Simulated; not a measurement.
## 2H-WS2 on HfC(111): work function and capacitance

Wanted: Δφ, ε and EOT of 2H-WS2 on HfC(111).

Program: an electronic-structure code. Level of theory: plane-wave DFT, r2SCAN-D4, built-in PAW. Results are calculated unless marked as measured.

**1. Set-up**

The cell holds 7 atoms: 4 Hf and 3 C. Its edges and angles: a = 3.180 Å, b = 3.180 Å, c = 26.240 Å, α = 90.0°, β = 90.0°, γ = 120.0°. Vacuum lies along c.

**2. The bare metal**

The metal alone, strained to the film's lattice, gives the work function from which the change is counted. The dipole correction removes the false field that a one-sided slab makes across the periodic vacuum, so each face gets a flat vacuum level of its own.

File input.yaml:

```yaml
crystal:
  lattice:
    - [3.18, 0.0, 0.0]
    - [-1.59, 2.753960784, 0.0]
    - [0.0, 0.0, 26.2402293128]
  atoms:
    - { symbol: Hf, position: [0.66666667, 0.33333333, 0.3429848075] }
    - { symbol: C, position: [0.0, 0.0, 0.395323205] }
    - { symbol: Hf, position: [0.33333333, 0.66666667, 0.4476616025] }
    - { symbol: C, position: [0.66666667, 0.33333333, 0.5] }
    - { symbol: Hf, position: [0.0, 0.0, 0.5523383975] }
    - { symbol: C, position: [0.33333333, 0.66666667, 0.604676795] }
    - { symbol: Hf, position: [0.66666667, 0.33333333, 0.6570151925] }
kpoints:
  mp_grid: { grid: [12, 12, 1] }
hamiltonian:
  xc: r2scan
  dispersion: d4
scf:
  occupations: { method: fermi_dirac, width: 0.1 }
  convergence: { dr2_threshold: 1.0e-09 }
efield:
  axis: 3
  dipole_correction: true
  ramp_position: 0.97
  ramp_width: 0.06
relax:
  f_tol: 0.01
  max_steps: 90
  constraints: [{ sites: [0, 1, 2] }]
output:
  write_potential: true
  write_density: true
  volumetric_format: npy
```

The run is started by

```sh
$ dft run input.yaml --threads 4 --pin off --max-ram 12288MiB --backend cpu --events-out ev --progress --plain --runs-dir out
```

Numbers of over 12 decimals in the logs are rounded to 6 here.

Output:

```text
Engine: dft, aarch64-unknown-linux-gnu
Pseudopotentials: kind: paw
Pseudopotential: Hf, paw, valence charge 26, recommended cutoff 500 eV (meta_gga), Hf.paw
Pseudopotential: C, paw, valence charge 4, recommended cutoff 500 eV (meta_gga), C.paw
Functional definition: r2SCAN
  parameter k0 = 0.174
  parameter k1 = 0.065
  parameter a1 = 4.9479
  exchange = r2scan_x(k0 = k0, k1 = k1, a1 = a1)
  correlation = r2scan_c
Crystal: 7 atoms, lattice volume = 229.801 Å³
Basis set: ecut = 500 eV, 5789 PW (Γ), exchange–correlation on 96×96×768 points (64 copies of the dense FFT grid, shifted against one another)
Bands: 70, of which v1, the nominal top of the filled ones, is band 58 counted from 1 (57 counted from 0)
Symmetry: 6 space group operations
k-points: 19 of 144 (time reversal used)
Non-local potential: Hf, projectors of the file, l = 0: 3, l = 1: 2, l = 2: 2, l = 3: 3
Non-local potential: C, projectors of the file, l = 0: 2, l = 1: 2, l = 2: 1
PAW form: soft (Blöchl's): semilocal exchange-correlation on the pseudo side does not see the compensation charge
PAW frozen core: Hf, regenerated for the run's functional (the file was generated under x = pbe(κ = 0.804, μ = 0.219515), c = pbe(β = 0.066725))
PAW frozen core: C, regenerated for the run's functional (the file was generated under x = pbe(κ = 0.804, μ = 0.219515), c = pbe(β = 0.066725))
PAW one-centre angular grid: Hf, 974 points (default); XC on 160 Gauss nodes
PAW one-centre angular grid: C, 302 points (default); XC on 239 of its mesh's 2573 points in the sphere
Initial density: superposition of atomic densities (neutral atoms: chi_scale 0, normalization atom), corrected by the library's trained network
Initial wavefunctions: pseudopotential atomic-orbital guess
Functional: x = r2scan, c = r2scan; τ floored in thin density (d = 2e-4 eV/Å³)
SCF iter   1: F=—  HF=-63691.618103 eV  |F-HF|=—  |Δ(HF+E_count)|=         —  Δρ=9.96e-3  dr2=2.51e0  dr2_τ=5.08e-1  ethr=1.77e-3  p=-0.000 e·Å  D=-1.04e-14 V/Å  ΔV_dip=0.00 eV  dr2_dipole=6.51e-6  V_vac-E_F(+/−)=4.89/4.89 eV  ⟨swp⟩=7.1  Hψ=5323  notcnv=0  defer=12
efield: sawtooth ramp at fractional position 0.9700 (set: `efield.ramp_position`, or a place that a band, a saddle search or an elastic batch's reference lends), width 0.0600; the density the first Hamiltonian is built on has a dipole p = -0.000 e·Å; the dipole correction subtracts the counter field D = -1.04e-14 V/Å, which shifts the + side's vacuum level by +0.00 eV against the − side's; the planar-averaged density in the ramp window peaks in size at 4.1e-5 e/Å³
preconditioner: auto → LDOS  [metal: Δε(μ)=0.035 eV  Ē_g=18.091 eV  σ=0.100 eV  W_gap=0.09  n_scr=62 (ndim 8)  ℏωp=25.5 eV  f_vac=0.539  D(μ)=4.55/eV (n_scr^D=14)  β→1.0]
SCF iter   2: F=—  HF=-63691.745050 eV  |F-HF|=—  |Δ(HF+E_count)|=   1.27e-1  Δρ=7.77e-3  dr2=1.53e-1  dr2_τ=1.99e-2  ethr=1.77e-3  p=0.000 e·Å  D=1.13e-5 V/Å  ΔV_dip=-0.00 eV  dr2_dipole=5.52e-6  V_vac-E_F(+/−)=4.49/4.49 eV  ⟨swp⟩=2.6  Hψ=2560  notcnv=0  defer=42
SCF iter   3: F=—  HF=-63691.583501 eV  |F-HF|=—  |Δ(HF+E_count)|=   1.62e-1  Δρ=2.07e-3  dr2=1.23e-2  dr2_τ=3.88e-3  ethr=1.32e-4  p=0.000 e·Å  D=6.60e-6 V/Å  ΔV_dip=-0.00 eV  dr2_dipole=1.83e-6  V_vac-E_F(+/−)=4.57/4.57 eV  ⟨swp⟩=2.5  Hψ=2791  notcnv=0  defer=42
SCF iter   4: F=—  HF=-63691.587064 eV  |F-HF|=—  |Δ(HF+E_count)|=   3.56e-3  Δρ=1.12e-3  dr2=2.75e-3  dr2_τ=5.38e-5  ethr=1.06e-5  p=0.000 e·Å  D=1.60e-6 V/Å  ΔV_dip=-0.00 eV  dr2_dipole=2.13e-7  V_vac-E_F(+/−)=4.58/4.58 eV  ⟨swp⟩=2.1  Hψ=2126  notcnv=0  defer=42
SCF iter   5: F=—  HF=-63691.589515 eV  |F-HF|=—  |Δ(HF+E_count)|=   2.45e-3  Δρ=4.25e-4  dr2=4.24e-4  dr2_τ=3.66e-5  ethr=2.37e-6  p=-0.000 e·Å  D=-5.59e-7 V/Å  ΔV_dip=0.00 eV  dr2_dipole=4.10e-11  V_vac-E_F(+/−)=4.56/4.56 eV  ⟨swp⟩=2.1  Hψ=2365  notcnv=0  defer=42
SCF iter   6: F=—  HF=-63691.589743 eV  |F-HF|=—  |Δ(HF+E_count)|=   2.28e-4  Δρ=2.12e-4  dr2=1.42e-4  dr2_τ=1.34e-5  ethr=3.65e-7  p=-0.000 e·Å  D=-5.03e-7 V/Å  ΔV_dip=0.00 eV  dr2_dipole=4.13e-9  V_vac-E_F(+/−)=4.56/4.56 eV  ⟨swp⟩=2.4  Hψ=2446  notcnv=0  defer=42
SCF iter   7: F=—  HF=-63691.589780 eV  |F-HF|=—  |Δ(HF+E_count)|=   3.69e-5  Δρ=7.80e-5  dr2=1.00e-5  dr2_τ=1.63e-6  ethr=1.22e-7  p=-0.000 e·Å  D=-2.59e-7 V/Å  ΔV_dip=0.00 eV  dr2_dipole=8.15e-10  V_vac-E_F(+/−)=4.55/4.55 eV  ⟨swp⟩=3.2  Hψ=2839  notcnv=0  defer=42
SCF iter   8: F=—  HF=-63691.590004 eV  |F-HF|=—  |Δ(HF+E_count)|=   2.24e-4  Δρ=2.18e-5  dr2=7.43e-7  dr2_τ=5.02e-8  ethr=8.62e-9  p=-0.000 e·Å  D=-6.04e-8 V/Å  ΔV_dip=0.00 eV  dr2_dipole=1.02e-10  V_vac-E_F(+/−)=4.55/4.55 eV  ⟨swp⟩=2.6  Hψ=2661  notcnv=0  defer=42
SCF iter   9: F=—  HF=-63691.590006 eV  |F-HF|=—  |Δ(HF+E_count)|=   1.75e-6  Δρ=6.22e-6  dr2=1.07e-7  dr2_τ=6.53e-9  ethr=6.40e-10  p=-0.000 e·Å  D=-8.34e-9 V/Å  ΔV_dip=0.00 eV  dr2_dipole=1.96e-11  V_vac-E_F(+/−)=4.55/4.55 eV  ⟨swp⟩=2.7  Hψ=2425  notcnv=0  defer=42
SCF iter  10: F=—  HF=-63691.590006 eV  |F-HF|=—  |Δ(HF+E_count)|=   1.16e-7  Δρ=2.41e-6  dr2=1.94e-8  dr2_τ=1.70e-9  ethr=9.26e-11  p=0.000 e·Å  D=2.44e-8 V/Å  ΔV_dip=-0.00 eV  dr2_dipole=1.93e-12  V_vac-E_F(+/−)=4.55/4.55 eV  ⟨swp⟩=2.4  Hψ=2359  notcnv=0  defer=42
SCF iter  11: F=—  HF=-63691.590006 eV  |F-HF|=—  |Δ(HF+E_count)|=   1.55e-8  Δρ=8.88e-7  dr2=2.40e-9  dr2_τ=1.15e-10  ethr=1.67e-11  p=0.000 e·Å  D=3.45e-9 V/Å  ΔV_dip=-0.00 eV  dr2_dipole=5.98e-13  V_vac-E_F(+/−)=4.55/4.55 eV  ⟨swp⟩=2.8  Hψ=2387  notcnv=0  defer=42
SCF iter  12: F=-63691.590006 eV  HF=-63691.590006 eV  |F-HF|=6.98e-10  |Δ(HF+E_count)|=   1.38e-9  Δρ=4.79e-7  dr2=7.03e-10  dr2_τ=6.00e-11  ethr=1.00e-12  p=0.000 e·Å  D=1.27e-8 V/Å  ΔV_dip=-0.00 eV  dr2_dipole=2.13e-13  V_vac-E_F(+/−)=4.55/4.55 eV  ⟨swp⟩=9.6  Hψ=9562  notcnv=0
SCF 1 converged in 12 iterations: F = -63691.590006 eV  dr2 = 7.03e-10
  greatest PAW one-centre occupation: 0.998 electrons in one spin orbital (limit 2), on the Hf atom at site 6 (counted from 0), in its partial waves of l = 3
relax step   1: F+E_penalty+E_count = -63691.59000569 eV  Δ(F+E_penalty+E_count) = +0.000e0 eV  max|allowed force component| = 1.695e0 eV/Å  Δτ_max = 0.0000 Å  (12 SCF iters, accepted)
Initial density: handed on by an earlier stage of this run
Initial wavefunctions: those handed on with the density
iter 1 solved again at ethr=7.37e-4 eV; its pass at ethr=3.10e-3 eV (dr2=8.55e-1 eV) is discarded
[...]
preconditioner: auto → LDOS  [metal: Δε(μ)=0.077 eV  Ē_g=17.843 eV  σ=0.100 eV  W_gap=0.19  n_scr=62 (ndim 8)  ℏωp=25.5 eV  f_vac=0.548  D(μ)=3.65/eV (n_scr^D=14)  β→1.0]
SCF iter   2: F=—  HF=-63691.789810 eV  |F-HF|=—  |Δ(HF+E_count)|=   6.21e-4  Δρ=9.69e-5  dr2=1.15e-4  dr2_τ=2.90e-6  ethr=2.39e-7  p=-0.012 e·Å  D=-9.55e-3 V/Å  ΔV_dip=0.25 eV  dr2_dipole=1.61e-6  V_vac-E_F(+/−)=4.79/4.54 eV  ⟨swp⟩=2.0  Hψ=2645  notcnv=0  defer=51
SCF iter   3: F=—  HF=-63691.789804 eV  |F-HF|=—  |Δ(HF+E_count)|=   5.98e-6  Δρ=3.77e-5  dr2=8.05e-6  dr2_τ=7.03e-7  ethr=9.92e-8  p=-0.012 e·Å  D=-9.45e-3 V/Å  ΔV_dip=0.25 eV  dr2_dipole=3.24e-7  V_vac-E_F(+/−)=4.79/4.54 eV  ⟨swp⟩=2.0  Hψ=2289  notcnv=0  defer=51
SCF iter   4: F=—  HF=-63691.789994 eV  |F-HF|=—  |Δ(HF+E_count)|=   1.91e-4  Δρ=1.32e-5  dr2=2.85e-6  dr2_τ=6.69e-8  ethr=6.94e-9  p=-0.012 e·Å  D=-9.42e-3 V/Å  ΔV_dip=0.25 eV  dr2_dipole=1.05e-6  V_vac-E_F(+/−)=4.79/4.54 eV  ⟨swp⟩=2.9  Hψ=2492  notcnv=0  defer=51
SCF iter   5: F=—  HF=-63691.789994 eV  |F-HF|=—  |Δ(HF+E_count)|=   3.70e-8  Δρ=5.10e-6  dr2=1.04e-7  dr2_τ=1.15e-8  ethr=2.46e-9  p=-0.012 e·Å  D=-9.39e-3 V/Å  ΔV_dip=0.25 eV  dr2_dipole=1.11e-8  V_vac-E_F(+/−)=4.78/4.54 eV  ⟨swp⟩=2.0  Hψ=1989  notcnv=0  defer=51
SCF iter   6: F=—  HF=-63691.789994 eV  |F-HF|=—  |Δ(HF+E_count)|=   1.03e-8  Δρ=3.16e-6  dr2=8.96e-8  dr2_τ=1.23e-9  ethr=8.95e-11  p=-0.012 e·Å  D=-9.39e-3 V/Å  ΔV_dip=0.25 eV  dr2_dipole=3.07e-8  V_vac-E_F(+/−)=4.78/4.54 eV  ⟨swp⟩=2.9  Hψ=2304  notcnv=0  defer=51
SCF iter   7: F=—  HF=-63691.789994 eV  |F-HF|=—  |Δ(HF+E_count)|=   2.09e-8  Δρ=1.02e-6  dr2=1.19e-8  dr2_τ=4.39e-10  ethr=7.73e-11  p=-0.012 e·Å  D=-9.38e-3 V/Å  ΔV_dip=0.25 eV  dr2_dipole=3.99e-9  V_vac-E_F(+/−)=4.78/4.54 eV  ⟨swp⟩=2.0  Hψ=1423  notcnv=0  defer=51
SCF iter   8: F=-63691.789994 eV  HF=-63691.789994 eV  |F-HF|=5.46e-10  |Δ(HF+E_count)|=   1.19e-9  Δρ=4.91e-7  dr2=6.94e-10  dr2_τ=7.95e-11  ethr=1.00e-12  p=-0.012 e·Å  D=-9.37e-3 V/Å  ΔV_dip=0.25 eV  dr2_dipole=2.29e-11  V_vac-E_F(+/−)=4.78/4.54 eV  ⟨swp⟩=8.0  Hψ=10087  notcnv=0
SCF 5 converged in 8 iterations: F = -63691.789994 eV  dr2 = 6.94e-10
relax step   5: F+E_penalty+E_count = -63691.78999411 eV  Δ(F+E_penalty+E_count) = -7.478e-5 eV  max|allowed force component| = 6.035e-4 eV/Å  Δτ_max = 0.0032 Å  (8 SCF iters, accepted)
NSCF: frozen V_eff on 19 k-points
the band table was solved once a step of the walk had ended and its energy, with any forces and stress, was formed, with the checks that follow a solve (6640 applications of the Hamiltonian). They found nothing against the state; the energy, forces and stress were not computed again (output.eigenvalues in the input reference)
iter 1 solved again at ethr=1.00e-12 eV; its pass at ethr=3.10e-3 eV (dr2=6.80e-10 eV) is discarded
SCF iter   1: F=—  HF=-63691.789994 eV  |F-HF|=—  |Δ(HF+E_count)|=         —  Δρ=4.91e-7  dr2=6.95e-10  dr2_τ=7.95e-11  ethr=1.00e-12  p=-0.012 e·Å  D=-9.37e-3 V/Å  ΔV_dip=0.25 eV  dr2_dipole=2.29e-11  V_vac-E_F(+/−)=4.78/4.54 eV  ⟨swp⟩=2.0  Hψ=4999  notcnv=0
efield: sawtooth ramp at fractional position 0.9700 (kept from the solve that this one continues, or follows in the run), width 0.0600; the density the first Hamiltonian is built on has a dipole p = -0.012 e·Å; the dipole correction subtracts the counter field D = -9.37e-3 V/Å, which shifts the + side's vacuum level by +0.25 eV against the − side's; the planar-averaged density in the ramp window peaks in size at 1.1e-7 e/Å³
preconditioner: auto → LDOS  [metal: Δε(μ)=0.076 eV  Ē_g=17.843 eV  σ=0.100 eV  W_gap=0.18  n_scr=62 (ndim 8)  ℏωp=25.5 eV  f_vac=0.548  D(μ)=3.65/eV (n_scr^D=14)  β→1.0]
SCF iter   2: F=-63691.789994 eV  HF=-63691.789994 eV  |F-HF|=8.95e-10  |Δ(HF+E_count)|=   1.12e-9  Δρ=3.37e-7  dr2=8.90e-10  dr2_τ=5.86e-11  ethr=1.00e-12  p=-0.012 e·Å  D=-9.37e-3 V/Å  ΔV_dip=0.25 eV  dr2_dipole=3.19e-11  V_vac-E_F(+/−)=4.78/4.54 eV  ⟨swp⟩=8.9  Hψ=9190  notcnv=0
SCF 6 converged in 2 iterations: F = -63691.789994 eV  dr2 = 8.90e-10
NSCF: frozen V_eff on 19 k-points
the band table was solved once a step of the walk had ended and its energy, with any forces and stress, was formed, with the checks that follow a solve (5816 applications of the Hamiltonian). They found nothing against the state; the energy, forces and stress were not computed again (output.eigenvalues in the input reference)
WARN: The output density's exchange-correlation potential varies sharply where the density is thin. Do not read a vacuum level from v_tot or v_xc, or from such a field of the output density. On a cell that repeats whose density bears no net charge and no dipole along the vacuum's axis use v_es (v_loc + v_h of the components); under efield.dipole_correction with no amplitude use v_es + v_field, which holds any externa [...]
SCF converged after 2 iterations
Free energy (F): -63691.789994 eV
Harris-Foulkes:  -63691.789994 eV  (|F-HF|=8.95e-10)
Internal energy: -63691.667366 eV  (E = F + TS)
E sigma→0 (E₀):  -63691.728680 eV
Entropy (-TS):   -0.122628 eV (-17.518 meV/atom)
Fermi energy:    6.054855 eV
Dipole field:    D = -0.009365 V/Å  (p = -0.011893 e·Å, saw-weighted, corrected)
Work function:   Φ+ = 4.7843 eV   Φ− = 4.5385 eV
Levels:          The Fermi level and band energies are counted from a zero that moves with the ramp; work functions are not
--- Per-component energies (eV) ---
  E_band       = -1351.944675
  E_kinetic    = 1971.070397
  E_local      = -246347.250810  (includes V_loc(G=0)·N_el)
  E_nonlocal   = -4912.002089
  E_hartree    = 121792.028456
  E_xc         = -1280.204335
  E_vxc        = -1375.317732  (∫ρ·V_xc dr)
  E_paw        = -28112.996710  (= ΣΔE_a)
  E_vpaw       = 5659.570769  (= ΣTr[D̂ρ^β])
  E_aug_tail   = 0.000007  (compensation charges beyond the density's cutoff)
  E_vtau       = 68.001645  (kinetic-family band-sum trace: ∫τ·v_τ [+ j·A + Jᵃ·Aᵃ] dr)
  E_efield     = 0.000056  (sawtooth field / dipole correction)
  E_vefield    = -0.072762  (∫n·V_field dr)
  E_ewald      = 93196.967888
  E_disp       = -0.491993  (pairwise vdW)
  E_core_change = 1.211766  (= ΣΔE_core)
  E_smearing   = -0.122628  (= −TS)
  E_closure    = 0.000000  (closes the sum)
  Σ components = -63691.789994   (vs F -63691.789994, Δ=0.00e0)
--- Forces (eV/Å), atoms counted from 1 ---
  atom   1  Hf     0.00000000    -0.00000000     1.83431738
  atom   2  C     -0.00000000     0.00000000    -1.55393817
  atom   3  Hf    -0.00000000    -0.00000000    -0.28100666
  atom   4  C      0.00000000    -0.00000000     0.00003583
  atom   5  Hf     0.00000000     0.00000000    -0.00016262
  atom   6  C      0.00000000    -0.00000000     0.00013974
  atom   7  Hf     0.00000000     0.00000000     0.00060197
  max |Σ_I F_I| component: 1.25e-5 eV/Å
--- Band table (eV; the first three rows and the last of 19) ---
  k-point 0: bands = [... 54 lower, 5.0725, 5.0725, 5.0900, 5.5167, 6.5982, 7.5654, 7.5654, 8.5491, ... 8 higher]
  k-point 1: bands = [... 54 lower, 4.4524, 4.9907, 5.2362, 5.5399, 6.7173, 7.0548, 7.7458, 7.9562, ... 8 higher]
  k-point 2: bands = [... 54 lower, 3.7413, 4.7913, 5.1690, 5.4999, 6.1913, 7.0621, 7.4035, 8.2539, ... 8 higher]
  k-point 18: bands = [... 54 lower, 2.8889, 3.0888, 5.9627, 5.9917, 6.5310, 6.7492, 9.0655, 9.8101, ... 8 higher]
--- Relaxed structure (5 steps of the walk, 5 accepted, 0 SCFs on fresh bases) ---
  F+E_penalty+E_count = -63691.78999411 eV   max|allowed force component| = 6.035e-4 eV/Å
  atoms:
    - { symbol: Hf, position: [0.666667, 0.333333, 0.3429848075] }
    - { symbol: C, position: [5.211250928537753e-17, 5.286776313154904e-17, 0.395323205] }
    - { symbol: Hf, position: [0.333333, 0.666667, 0.447662] }
    - { symbol: C, position: [0.666667, 0.333333, 0.499047] }
    - { symbol: Hf, position: [4.801110198296465e-17, 5.286776313154904e-17, 0.548461] }
    - { symbol: C, position: [0.333333, 0.666667, 0.604388] }
    - { symbol: Hf, position: [0.666667, 0.333333, 0.649678] }
```

Run time: 1.7 min. Hardware: 4 threads of Arm Neoverse V1, shared host; peak memory 1.3 GiB; 6.9 min of CPU time.

The steps of the relaxation:

| step | energy less that of the first step (eV) | largest force component (eV/Å) |
| --- | --- | --- |
| 1 | 0.0000 | 1.6954 |
| 2 | -0.1773 | 0.9888 |
| 3 | -0.1936 | 0.2556 |
| 4 | -0.1999 | 0.0302 |
| 5 | -0.2000 | 0.0006 |

The run keeps the 6 symmetry operations that it works with, so distortions that break them were not tested.

The atoms that moved most (Å):

| atom | dx | dy | dz | length |
| --- | --- | --- | --- | --- |
| Hf7 | 0.000 | 0.000 | -0.193 | 0.193 |
| Hf5 | 0.000 | 0.000 | -0.102 | 0.102 |
| C4 | 0.000 | 0.000 | -0.025 | 0.025 |
| C6 | 0.000 | 0.000 | -0.008 | 0.008 |

Final coordinates:

```cif
data_structure
_symmetry_space_group_name_H-M 'P 1'
_symmetry_Int_Tables_number 1
_cell_length_a 3.1800
_cell_length_b 3.1800
_cell_length_c 26.2402
_cell_angle_alpha 90.000
_cell_angle_beta 90.000
_cell_angle_gamma 120.000
_cell_volume 229.80
loop_
_atom_site_label
_atom_site_type_symbol
_atom_site_fract_x
_atom_site_fract_y
_atom_site_fract_z
_atom_site_occupancy
Hf1 Hf 0.66667 0.33333 0.34298 1
C2 C 0.00000 0.00000 0.39532 1
Hf3 Hf 0.33333 0.66667 0.44766 1
C4 C 0.66667 0.33333 0.49905 1
Hf5 Hf 0.00000 0.00000 0.54846 1
C6 C 0.33333 0.66667 0.60439 1
Hf7 Hf 0.66667 0.33333 0.64968 1
```

Numbers from this step:

```
energy at zero smearing        : -63691.7287 eV
work function, upper face      : 4.784 eV
work function, lower face      : 4.539 eV
dipole along the normal        : -0.01189 e·Å
step between the vacuum levels : 0.2457 eV
```

Running mean over 2.747 and then 6.476 Å of the planar mean; the ramp of the sawtooth is left out. The electron's electrostatic potential energy less the Fermi level by z:

| z (Å) | electron's electrostatic potential energy less the Fermi level (eV) |
| --- | --- |
| 4 | 4.24 |
| 5 | 3.16 |
| 6 | 1.35 |
| 7 | -0.792 |
| 8 | -2.92 |
| 9 | -5.05 |
| 10 | -7.14 |
| 11 | -8.69 |
| 12 | -9.34 |
| 13 | -9.52 |
| 14 | -9.52 |
| 15 | -8.96 |
| 16 | -7.45 |
| 17 | -5.34 |
| 18 | -3.16 |
| 19 | -0.916 |
| 20 | 1.34 |
| 21 | 3.29 |
| 22 | 4.43 |
| 23 | 4.72 |

The relaxation took 5 steps and lowered the energy by 0.20 eV; the largest force on the free atoms ends at 6.0e-4 eV/Å.

The work function of the upper face is 4.78 eV.

[end of part 1 of 5]

[Logs are printed without paths, hosts, clocks, repeated set-up lines and the standing remarks that a program may print on its own settings, such as how far it seeks lower states.]

[Hosts, paths, dates, database ids (printed as entryN), source tags and the programs' standing remarks are cut or masked in the printed files.]

[Maps of the electrostatic potential energy from the program leave out the sawtooth potential of an applied field or a dipole correction, so their vacuum need not be flat; planar profiles and work functions include it.]
